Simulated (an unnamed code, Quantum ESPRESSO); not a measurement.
# honeycomb SbBi, layer by layer, part 6 of 8

Wanted: polarisability and band edges of honeycomb SbBi, layer by layer.

Quantum ESPRESSO 7.5; plane-wave DFT, PBE, GBRV ultrasoft pseudopotentials; geometry by the unnamed code with PAW datasets.

So far. Step 13 (Electrostatic potential, 2 layers): The slope in the vacuum is 0.100 eV/Å for an applied 0.10 V/Å, as it should be. Step 14 (Bands along a path, 2 layers: no field): Along this path the valence top lies at Γ and the conduction bottom between Γ and M.

## Step 16: Geometry from the unnamed code, 3 layers

Level of this step: plane-wave DFT, PBE-D3(BJ), unnamed-code PAW (unnamed code).

System of this step: honeycomb SbBi, 3 layers, AA' stacking. The cell holds 6 atoms: 3 Bi and 3 Sb. Cell: a = 4.240 Å, b = 4.240 Å, c = 28.670 Å, α = 90.0°, β = 90.0°, γ = 120.0°. It derives from SbBi. Vacuum lies along c.

input.yaml reads:

```yaml
crystal:
  lattice:
    - [4.24, 0.0, 0.0]
    - [-2.12, 3.671947712, 0.0]
    - [0.0, 0.0, 28.67]
  atoms:
    - { symbol: Bi, position: [0.6666666667, 0.3333333333, 0.2964771538] }
    - { symbol: Sb, position: [0.3333333333, 0.6666666667, 0.3554237879] }
    - { symbol: Bi, position: [0.3333333333, 0.6666666667, 0.4705266829] }
    - { symbol: Sb, position: [0.6666666667, 0.3333333333, 0.5294733171] }
    - { symbol: Bi, position: [0.6666666667, 0.3333333333, 0.6445762121] }
    - { symbol: Sb, position: [0.3333333333, 0.6666666667, 0.7035228462] }
kpoints:
  mp_grid: { grid: [6, 6, 1] }
hamiltonian:
  xc: pbe
  dispersion: d3bj
scf:
  occupations: { method: fermi_dirac, width: 0.05 }
  convergence: { dr2_threshold: 1.0e-08 }
efield:
  axis: 3
  dipole_correction: true
  ramp_position: 0.97
  ramp_width: 0.04
relax:
  f_tol: 0.01
  cell: { fix: [c, alpha, beta] }
output:
  write_potential: true
  write_density: true
  volumetric_format: npy
```

On the command line:

```sh
$ dft run input.yaml --threads 4 --pin off --max-ram 8192MiB --backend cpu --events-out ev --progress --plain --runs-dir out
```

Numbers of over 12 decimals in the logs are rounded to 6 here.

What it wrote:

```text
[...]
Crystal: 6 atoms, lattice volume = 446.365 Å³
Basis set: ecut = 420 eV, 8693 PW (Γ), exchange–correlation on 60×60×384 points (8 copies of the dense FFT grid, shifted against one another)
Bands: 54, of which v1, the nominal top of the filled ones, is band 45 counted from 1 (44 counted from 0)
Symmetry: 6 space group operations
[...]
k-points: 7 of 36 (time reversal used)
[...]
SCF iter   1: F=—  HF=-56644.146250 eV  |F-HF|=—  |Δ(HF+E_count)|=         —  Δρ=1.51e-3  dr2=1.60e-1  ethr=1.77e-3  p=-0.038 e·Å  D=-1.55e-2 V/Å  ΔV_dip=0.44 eV  dr2_dipole=1.24e-2  V_vac-E_F(+/−)=4.34/3.90 eV  ⟨swp⟩=9.0  Hψ=1744  notcnv=0
[...]
SCF iter   9: F=-56644.131851 eV  HF=-56644.131851 eV  |F-HF|=7.27e-9  |Δ(HF+E_count)|=   2.73e-8  Δρ=9.32e-7  dr2=9.07e-9  ethr=1.11e-11  p=-0.060 e·Å  D=-2.45e-2 V/Å  ΔV_dip=0.70 eV  dr2_dipole=3.30e-10  V_vac-E_F(+/−)=4.25/3.55 eV  ⟨swp⟩=8.9  Hψ=2714  notcnv=0
SCF 1 converged in 9 iterations: F = -56644.131851 eV  dr2 = 9.07e-9
[...]
relax step   1: F+E_penalty+E_count = -56644.13185097 eV  Δ(F+E_penalty+E_count) = +0.000e0 eV  max|allowed force component| = 4.094e-1 eV/Å  Δτ_max = 0.0000 Å  P = +0.076 GPa  Ω = 446.365 Å³  fix = [c, alpha, beta]  reactions: c +0.317 GPa  (9 SCF iters, accepted)
Crystal: 6 atoms, lattice volume = 451.981 Å³
Basis set: ecut = 420 eV, 8789 PW (Γ), exchange–correlation on 60×60×384 points (8 copies of the dense FFT grid, shifted against one another)
[...]
SCF iter  10: F=-56644.182046 eV  HF=-56644.182046 eV  |F-HF|=6.34e-9  |Δ(HF+E_count)|=   5.03e-9  Δρ=3.28e-7  dr2=5.95e-9  ethr=1.11e-11  p=-0.065 e·Å  D=-2.60e-2 V/Å  ΔV_dip=0.75 eV  dr2_dipole=1.96e-9  V_vac-E_F(+/−)=4.33/3.59 eV  ⟨swp⟩=9.0  Hψ=2358  notcnv=0
SCF 2 converged in 10 iterations: F = -56644.182046 eV  dr2 = 5.95e-9
[...]
relax step   2: F+E_penalty+E_count = -56644.18204569 eV  Δ(F+E_penalty+E_count) = -5.019e-2 eV  max|allowed force component| = 2.975e-1 eV/Å  Δτ_max = 0.1708 Å  P = +0.296 GPa  Ω = 451.981 Å³  energy of the carried Pulay correction = -4.693e-4 eV  fix = [c, alpha, beta]  reactions: c +0.543 GPa  (10 SCF iters, accepted)
Crystal: 6 atoms, lattice volume = 450.796 Å³
Basis set: ecut = 420 eV, 8765 PW (Γ), exchange–correlation on 60×60×384 points (8 copies of the dense FFT grid, shifted against one another)
[...]
SCF iter  11: F=-56644.202208 eV  HF=-56644.202208 eV  |F-HF|=2.62e-10  |Δ(HF+E_count)|=  5.75e-10  Δρ=2.21e-7  dr2=1.13e-9  ethr=1.11e-11  p=-0.072 e·Å  D=-2.88e-2 V/Å  ΔV_dip=0.83 eV  dr2_dipole=2.98e-11  V_vac-E_F(+/−)=4.39/3.56 eV  ⟨swp⟩=8.6  Hψ=2169  notcnv=0
SCF 3 converged in 11 iterations: F = -56644.202208 eV  dr2 = 1.13e-9
relax step   3: F+E_penalty+E_count = -56644.20220778 eV  Δ(F+E_penalty+E_count) = -2.016e-2 eV  max|allowed force component| = 5.188e-2 eV/Å  Δτ_max = 0.1152 Å  P = -0.030 GPa  Ω = 450.796 Å³  energy of the carried Pulay correction = -3.707e-4 eV  fix = [c, alpha, beta]  reactions: c +0.151 GPa  (11 SCF iters, accepted)
[...]
relax step   4: F+E_penalty+E_count = -56644.21191559 eV  Δ(F+E_penalty+E_count) = -9.708e-3 eV  max|allowed force component| = 1.144e-1 eV/Å  Δτ_max = 0.1113 Å  P = -0.108 GPa  Ω = 446.922 Å³  energy of the carried Pulay correction = -4.678e-5 eV  fix = [c, alpha, beta]  reactions: c -0.002 GPa  (10 SCF iters, accepted)
[...]
relax step   5: F+E_penalty+E_count = -56644.22049153 eV  Δ(F+E_penalty+E_count) = -8.576e-3 eV  max|allowed force component| = 8.935e-2 eV/Å  Δτ_max = 0.1872 Å  P = -0.086 GPa  Ω = 439.764 Å³  energy of the carried Pulay correction = +5.592e-4 eV  fix = [c, alpha, beta]  reactions: c -0.115 GPa  (10 SCF iters, accepted)
[...]
relax step   6: F+E_penalty+E_count = -56644.22149514 eV  Δ(F+E_penalty+E_count) = -1.004e-3 eV  max|allowed force component| = 2.778e-2 eV/Å  Δτ_max = 0.0178 Å  P = -0.021 GPa  Ω = 439.567 Å³  energy of the carried Pulay correction = +5.760e-4 eV  fix = [c, alpha, beta]  reactions: c -0.029 GPa  (8 SCF iters, accepted)
[...]
relax step   7: F+E_penalty+E_count = -56644.22156795 eV  Δ(F+E_penalty+E_count) = -7.281e-5 eV  max|allowed force component| = 5.675e-3 eV/Å  Δτ_max = 0.0041 Å  P = -0.003 GPa  Ω = 439.492 Å³  energy of the carried Pulay correction = +5.824e-4 eV  fix = [c, alpha, beta]  reactions: c -0.009 GPa  (6 SCF iters, accepted)
[...]
SCF iter   4: F=-56644.220955 eV  HF=-56644.220955 eV  |F-HF|=3.40e-9  |Δ(HF+E_count)|=   2.20e-9  Δρ=3.74e-7  dr2=3.31e-9  ethr=1.11e-11  p=-0.095 e·Å  D=-3.92e-2 V/Å  ΔV_dip=1.12 eV  dr2_dipole=4.95e-10  V_vac-E_F(+/−)=4.62/3.49 eV  ⟨swp⟩=12.1  Hψ=2700  notcnv=0
SCF 8 converged in 4 iterations: F = -56644.220955 eV  dr2 = 3.31e-9
relax step   8: F+E_penalty+E_count = -56644.22095493 eV  Δ(F+E_penalty+E_count) = +6.130e-4 eV  max|allowed force component| = 5.651e-3 eV/Å  Δτ_max = 0.0000 Å  P = -0.003 GPa  Ω = 439.492 Å³  fix = [c, alpha, beta]  reactions: c -0.009 GPa  stress off target by 5.52e-4 GPa on what of the cell is left free  SCF on the basis re-selected at this cell (its energy is not comparable with the rows above)  (4 SCF iters)
[...]
WARN: The output density's exchange-correlation potential varies sharply where the density is thin. Do not read a vacuum level from v_tot or v_xc, or from such a field of the output density. On a cell that repeats whose density bears no net charge and no dipole along the vacuum's axis use v_es (v_loc + v_h of the components); under efield.dipole_correction with no amplitude use v_es + v_field, which holds any externa [...]
SCF converged after 4 iterations
Free energy (F): -56644.220955 eV
[...]
Internal energy: -56644.209579 eV  (E = F + TS)
E sigma→0 (E₀):  -56644.215267 eV
Entropy (-TS):   -0.011375 eV (-1.896 meV/atom)
Fermi energy:    2.213178 eV
Dipole field:    D = -0.039171 V/Å  (p = -0.095137 e·Å, saw-weighted, corrected)
Work function:   Φ+ = 4.6160 eV   Φ− = 3.4930 eV
[...]
--- Forces (eV/Å), atoms counted from 1 ---
  atom   1  Bi     0.00000000    -0.00000000    -0.00157858
  atom   2  Sb    -0.00000000     0.00000000     0.00264705
  atom   3  Bi    -0.00000000     0.00000000    -0.00258430
  atom   4  Sb     0.00000000    -0.00000000     0.00128300
  atom   5  Bi     0.00000000    -0.00000000     0.00565213
  atom   6  Sb     0.00000000     0.00000000    -0.00541005
  max |Σ_I F_I| component: 9.25e-6 eV/Å
--- Stress (GPa, compression-positive) ---
        0.000552      -0.000000       0.000000
       -0.000000       0.000552       0.000000
        0.000000       0.000000      -0.008868
  P = ⅓ Tr σ = -0.0026 GPa (-0.026 kbar)
--- Band table (eV; the first three rows and the last of 7) ---
  k-point 0: bands = [... 41 lower, 1.7656, 1.9605, 2.1106, 2.1106, 2.4637, 3.2246, 3.6062, 4.1399, ... 5 higher]
  k-point 1: bands = [... 41 lower, 1.1605, 1.2420, 1.5861, 2.0753, 2.8988, 3.3627, 3.7916, 4.3184, ... 5 higher]
  k-point 2: bands = [... 41 lower, 0.5348, 0.6751, 0.8785, 1.3124, 2.3242, 2.9627, 3.6100, 4.1080, ... 5 higher]
  k-point 6: bands = [... 41 lower, -0.4898, 0.0550, 0.2652, 0.4356, 2.6157, 3.1251, 3.6828, 4.2707, ... 5 higher]
--- Relaxed structure (7 steps of the walk, 7 accepted, 1 SCFs on fresh bases) ---
[...]
cell:  # Å, volume = 439.4918 Å³
    - [4.207230, 0, 0]
    - [-2.103615, 3.643568, 0]
    - [0, 0, 28.67]
  atoms:
    - { symbol: Bi, position: [0.666667, 0.333333, 0.278873] }
    - { symbol: Sb, position: [0.333333, 0.666667, 0.337576] }
    - { symbol: Bi, position: [0.333333, 0.666667, 0.470658] }
    - { symbol: Sb, position: [0.666667, 0.333333, 0.529429] }
    - { symbol: Bi, position: [0.666667, 0.333333, 0.662251] }
    - { symbol: Sb, position: [0.333333, 0.666667, 0.721214] }
```

The job ended after 33 s (4 threads of Arm Neoverse V1, shared host; peak memory 0.9 GiB; 2.1 min of CPU time).

Step by step:

```
step  energy less that of the first step (eV)  largest force component (eV/Å)  pressure (GPa)  volume (Å³)
   1                                   0.0000                          0.4094            0.08       446.36
   2                                  -0.0502                          0.2975            0.30       451.98
   3                                  -0.0704                          0.0519           -0.03       450.80
   4                                  -0.0801                          0.1144           -0.11       446.92
   5                                  -0.0886                          0.0893           -0.09       439.76
   6                                  -0.0896                          0.0278           -0.02       439.57
   7                                  -0.0897                          0.0057            0.00       439.49
  8*                                  -0.0891                          0.0057            0.00       439.49
```

Relaxation steps marked * repeat the geometry before them on a plane-wave basis chosen anew for their cell, so energy and pressure can jump there.

```
cell as run  before  after  change
      a (Å)   4.240  4.207  -0.8 %
      b (Å)   4.240  4.207  -0.8 %
```

The atoms that moved most (Å, along periodic axes as changes of fractional coordinates times the final cell, across vacuum about the mean position):

```
atom     dx     dy      dz  length
 Sb2  0.000  0.000  -0.512   0.512
 Sb6  0.000  0.000   0.507   0.507
 Bi5  0.000  0.000   0.507   0.507
 Bi1  0.000  0.000  -0.505   0.505
```

The relaxed structure:

```xyz
6
Lattice="4.2072 0.0000 0.0000 -2.1036 3.6436 0.0000 0.0000 0.0000 28.6700" Properties=species:S:1:pos:R:3
Bi    2.1036    1.2145    7.9953
Sb    0.0000    2.4290    9.6783
Bi    0.0000    2.4290   13.4938
Sb    2.1036    1.2145   15.1787
Bi    2.1036    1.2145   18.9867
Sb    0.0000    2.4290   20.6772
```

This step gave:

| Property | Result |
| --- | --- |
| free energy | -56644.2210 eV |
| energy at zero smearing | -56644.2153 eV |
| smearing term TS | 0.01138 eV |
| Fermi energy | 2.213 eV |
| gap by band count | 0.2136 eV |
| dipole along the normal | -0.09514 e·Å |
| vacuum level at the upper face over a Fermi level inside the gap | 4.616 eV |
| vacuum level at the lower face over a Fermi level inside the gap | 3.493 eV |

## Step 17: SCF with pw.x, 3 layers: no field

Level of this step: plane-wave DFT, PBE, GBRV ultrasoft pseudopotentials (Quantum ESPRESSO 7.5).

n3.f0.in reads:

```
&control
  prefix = 'n3.f0'
  outdir = './out'
  pseudo_dir = './pseudo'
  calculation = 'scf'
  tprnfor = .true.
  tefield = .true.
  dipfield = .true.
/
&system
  ibrav = 0
  nat = 6
  ntyp = 2
  ecutwfc = 40
  ecutrho = 200
  occupations = 'smearing'
  smearing = 'fd'
  degauss = 0.004
  edir = 3
  emaxpos = 0.97
  eopreg = 0.04
  eamp = 0.0
  nbnd = 49
/
&electrons
  conv_thr = 1e-09
  mixing_beta = 0.4
  electron_maxstep = 120
  mixing_mode = 'plain'
/
ATOMIC_SPECIES
  Bi  208.9804  bi_pbe_v1.uspp.F.UPF
  Sb  121.7600  sb_pbe_v1.4.uspp.F.UPF
CELL_PARAMETERS angstrom
  4.20722985773764 0.00000000000000 -0.00000000000000
  -2.10361492886882 3.64356793636119 0.00000000000000
  -0.00000000000000 -0.00000000000000 28.67000000000000
ATOMIC_POSITIONS crystal
  Bi  0.666666666667 0.333333333333 0.278873411681
  Sb  0.333333333333 0.666666666667 0.337576060800
  Bi  0.333333333333 0.666666666667 0.470657506366
  Sb  0.666666666667 0.333333333333 0.529428622866
  Bi  0.666666666667 0.333333333333 0.662250611542
  Sb  0.333333333333 0.666666666667 0.721213786745
K_POINTS automatic
  6 6 1 0 0 0
```

On the command line:

```sh
$ OMP_NUM_THREADS=1 mpirun -n 4 pw.x -nk 2 -in n3.f0.in > n3.f0.out
```

What it wrote:

```text
[banner, memory and clock lines left out]
Program PWSCF v.7.5 starts
[...]
number of electrons       =        90.00
     number of Kohn-Sham states=           49
     kinetic-energy cutoff     =      40.0000  Ry
     charge density cutoff     =     200.0000  Ry
[...]
number of k points=    20  Fermi-Dirac smearing, width (Ry)=  0.0040
[...]
Dense  grid:   141477 G-vectors     FFT dimensions: (  36,  36, 243)
[...]
negative rho (up, down):  1.454E-01 0.000E+00
[...]
Starting wfcs are   54 randomized atomic wfcs
[...]
negative rho (up, down):  1.376E-01 0.000E+00
[...]
estimated scf accuracy    <       5.21344867 Ry
[...]
negative rho (up, down):  1.373E-01 0.000E+00
[...]
estimated scf accuracy    <       5.25276701 Ry
[...]
negative rho (up, down):  1.357E-01 0.000E+00
[...]
estimated scf accuracy    <     840.16049960 Ry
[...]
negative rho (up, down):  1.358E-01 0.000E+00
[...]
estimated scf accuracy    <      11.13382846 Ry
[...]
negative rho (up, down):  1.363E-01 0.000E+00
[...]
estimated scf accuracy    <       0.71666523 Ry
[...]
negative rho (up, down):  1.373E-01 0.000E+00
[...]
estimated scf accuracy    <       0.18552586 Ry
[...]
negative rho (up, down):  1.381E-01 0.000E+00
[...]
estimated scf accuracy    <       0.03648882 Ry
[...]
negative rho (up, down):  1.384E-01 0.000E+00
[...]
estimated scf accuracy    <       0.03425691 Ry
[...]
negative rho (up, down):  1.386E-01 0.000E+00
[...]
estimated scf accuracy    <       0.01836981 Ry
[...]
negative rho (up, down):  1.390E-01 0.000E+00
[...]
estimated scf accuracy    <       0.01474910 Ry
[...]
negative rho (up, down):  1.390E-01 0.000E+00
[...]
estimated scf accuracy    <       0.00857409 Ry
[...]
negative rho (up, down):  1.397E-01 0.000E+00
[...]
estimated scf accuracy    <       0.00298195 Ry
[...]
negative rho (up, down):  1.399E-01 0.000E+00
[...]
estimated scf accuracy    <       0.00054480 Ry
[...]
negative rho (up, down):  1.401E-01 0.000E+00
[...]
estimated scf accuracy    <       0.00007464 Ry
[...]
negative rho (up, down):  1.401E-01 0.000E+00
[...]
estimated scf accuracy    <       0.00002584 Ry
[...]
negative rho (up, down):  1.402E-01 0.000E+00
[...]
estimated scf accuracy    <       0.00000298 Ry
[...]
negative rho (up, down):  1.402E-01 0.000E+00
[...]
estimated scf accuracy    <       0.00000046 Ry
[...]
negative rho (up, down):  1.402E-01 0.000E+00
[...]
estimated scf accuracy    <       0.00000009 Ry
[...]
negative rho (up, down):  1.403E-01 0.000E+00
[...]
Total length         52.0113 bohr
[...]
estimated scf accuracy    <          8.2E-09 Ry
[...]
negative rho (up, down):  1.403E-01 0.000E+00
[...]
Computed dipole along edir(3) :
        Dipole               -0.1768 Ry au,         -0.4494 Debye
        Dipole field         -0.0007 Ry au,
        Potential amp.        0.0779 Ry
        Total length         52.0113 bohr
[...]
the Fermi energy is     2.2590 ev
!    total energy              =   -1110.61868530 Ry
     estimated scf accuracy    <          4.2E-10 Ry
     smearing contrib. (-TS)   =      -0.00101636 Ry
     internal energy E=F+TS    =   -1110.61766894 Ry
[...]
one-electron contribution =   -3889.63750474 Ry
     hartree contribution      =    1971.93679149 Ry
     xc contribution           =    -325.87580958 Ry
     ewald contribution        =    1132.95872142 Ry
     electric field correction =       0.00013247 Ry
     convergence has been achieved in  20 iterations
     negative rho (up, down):  1.403E-01 0.000E+00
[...]
Total force =     0.005003     Total SCF correction =     0.000088
[...]
```

Numbers from this step:

- free energy: -15110.7370 eV
- energy at zero smearing: -15110.7301 eV
- Fermi energy: 2.259 eV
- dipole along the normal: -0.09356 e·Å
- valence top, on the run's zero: 2.145 eV
- conduction bottom, on the run's zero: 2.372 eV
- gap by band count: 0.2264 eV

## Step 18: Electrostatic potential, 3 layers

n3.f0.pot.in reads:

```
&inputpp
  prefix = 'n3.f0'
  outdir = './out'
  filplot = 'n3.f0.pot.dat'
  plot_num = 11
/
```

On the command line:

```sh
$ OMP_NUM_THREADS=1 mpirun -n 4 pp.x -in n3.f0.pot.in > n3.f0.pot.out
```

Numbers from this step:

```
slope of the potential above                                          : 2.31e-4 eV/Å
upper vacuum line continued to the top atoms, over the valence top    : 4.724 eV
slope of the potential below                                          : -3.20e-4 eV/Å
lower vacuum line continued to the bottom atoms, over the valence top : 3.619 eV
vacuum level at the upper face over the valence top of the mesh       : 4.726 eV
vacuum level at the lower face over the valence top of the mesh       : 3.621 eV
```

## Step 19: Self-consistent run, 3 layers: field 0.1 V/Å

n3.f1.in, as its differences from the input of step 17:

```diff
@@ -1,3 +1,3 @@
 &control
-  prefix = 'n3.f0'
+  prefix = 'n3.f1'
   outdir = './out'
@@ -21,3 +21,3 @@
   eopreg = 0.04
-  eamp = 0.0
+  eamp = 0.00194469
   nbnd = 49
@@ -29,2 +29,3 @@
   mixing_mode = 'plain'
+  startingpot = 'file'
 /
```

On the command line:

```sh
$ cp -r out/n3.f0.save out/n3.f1.save
$ OMP_NUM_THREADS=1 mpirun -n 4 pw.x -nk 2 -in n3.f1.in > n3.f1.out
```

What it wrote:

```text
[banner, memory and clock lines left out]
Program PWSCF v.7.5 starts
[...]
number of electrons       =        90.00
     number of Kohn-Sham states=           49
     kinetic-energy cutoff     =      40.0000  Ry
     charge density cutoff     =     200.0000  Ry
[...]
number of k points=    20  Fermi-Dirac smearing, width (Ry)=  0.0040
[...]
Dense  grid:   141477 G-vectors     FFT dimensions: (  36,  36, 243)
[...]
The initial density is read from file :
[...]
negative rho (up, down):  1.403E-01 0.000E+00
[...]
Starting wfcs are   54 randomized atomic wfcs
[...]
negative rho (up, down):  1.405E-01 0.000E+00
[...]
estimated scf accuracy    <       1.02723178 Ry
[...]
negative rho (up, down):  1.393E-01 0.000E+00
[...]
estimated scf accuracy    <     752.72870992 Ry
[...]
negative rho (up, down):  1.391E-01 0.000E+00
[...]
estimated scf accuracy    <       1.11599274 Ry
[...]
negative rho (up, down):  1.390E-01 0.000E+00
[...]
estimated scf accuracy    <       0.03372282 Ry
[...]
negative rho (up, down):  1.390E-01 0.000E+00
[...]
estimated scf accuracy    <       0.00918305 Ry
[...]
negative rho (up, down):  1.390E-01 0.000E+00
[...]
estimated scf accuracy    <       0.00556801 Ry
[...]
negative rho (up, down):  1.391E-01 0.000E+00
[...]
estimated scf accuracy    <       0.00457836 Ry
[...]
negative rho (up, down):  1.391E-01 0.000E+00
[...]
estimated scf accuracy    <       0.00429939 Ry
[...]
negative rho (up, down):  1.391E-01 0.000E+00
[...]
estimated scf accuracy    <       0.00339902 Ry
[...]
negative rho (up, down):  1.395E-01 0.000E+00
[...]
estimated scf accuracy    <       0.00228462 Ry
[...]
negative rho (up, down):  1.401E-01 0.000E+00
[...]
estimated scf accuracy    <       0.00019732 Ry
[...]
negative rho (up, down):  1.402E-01 0.000E+00
[...]
estimated scf accuracy    <       0.00000484 Ry
[...]
negative rho (up, down):  1.402E-01 0.000E+00
[...]
estimated scf accuracy    <       0.00000770 Ry
[...]
negative rho (up, down):  1.402E-01 0.000E+00
[...]
estimated scf accuracy    <       0.00000174 Ry
[...]
negative rho (up, down):  1.402E-01 0.000E+00
[...]
estimated scf accuracy    <       0.00000356 Ry
[...]
negative rho (up, down):  1.403E-01 0.000E+00
[...]
estimated scf accuracy    <       0.00000031 Ry
[...]
negative rho (up, down):  1.403E-01 0.000E+00
[...]
estimated scf accuracy    <       0.00000004 Ry
[...]
negative rho (up, down):  1.403E-01 0.000E+00
[...]
estimated scf accuracy    <          7.6E-09 Ry
[...]
negative rho (up, down):  1.403E-01 0.000E+00
[...]
estimated scf accuracy    <          2.9E-09 Ry
[...]
negative rho (up, down):  1.403E-01 0.000E+00
[...]
estimated scf accuracy    <          1.5E-09 Ry
[...]
negative rho (up, down):  1.403E-01 0.000E+00
[...]
Computed dipole along edir(3) :
        Dipole                0.0716 Ry au,          0.1821 Debye
        Dipole field          0.0003 Ry au,
        E field amplitude [Ha a.u.]:  1.9447E-03
        Potential amp.        0.1707 Ry
        Total length         52.0113 bohr
[...]
the Fermi energy is     2.2662 ev
!    total energy              =   -1110.61848026 Ry
     estimated scf accuracy    <          1.9E-10 Ry
     smearing contrib. (-TS)   =      -0.00113497 Ry
     internal energy E=F+TS    =   -1110.61734529 Ry
[...]
one-electron contribution =   -3889.60145814 Ry
     hartree contribution      =    1971.90016780 Ry
     xc contribution           =    -325.87451951 Ry
     ewald contribution        =    1132.95872142 Ry
     electric field correction =      -0.00025686 Ry
     convergence has been achieved in  21 iterations
     negative rho (up, down):  1.403E-01 0.000E+00
[...]
Total force =     0.004918     Total SCF correction =     0.000087
[...]
```

Numbers from this step:

| Quantity | Value |
| --- | --- |
| free energy | -15110.7342 eV |
| energy at zero smearing | -15110.7265 eV |
| Fermi energy | 2.266 eV |
| dipole along the normal | 0.03791 e·Å |
| valence top, on the run's zero | 2.165 eV |
| conduction bottom, on the run's zero | 2.368 eV |
| gap by band count | 0.2032 eV |

(Continued in part 7 of 8.)

[Logs are printed without paths, hosts, clocks, repeated set-up lines and the standing remarks that a program may print on its own settings, such as how far it seeks lower states.]

[Hosts, paths, dates, database ids (printed as entryN), source tags and the programs' standing remarks are cut or masked in the printed files.]

[Maps of the electrostatic potential energy from the unnamed code leave out the sawtooth potential of an applied field or a dipole correction, so their vacuum need not be flat; planar profiles and work functions include it.]
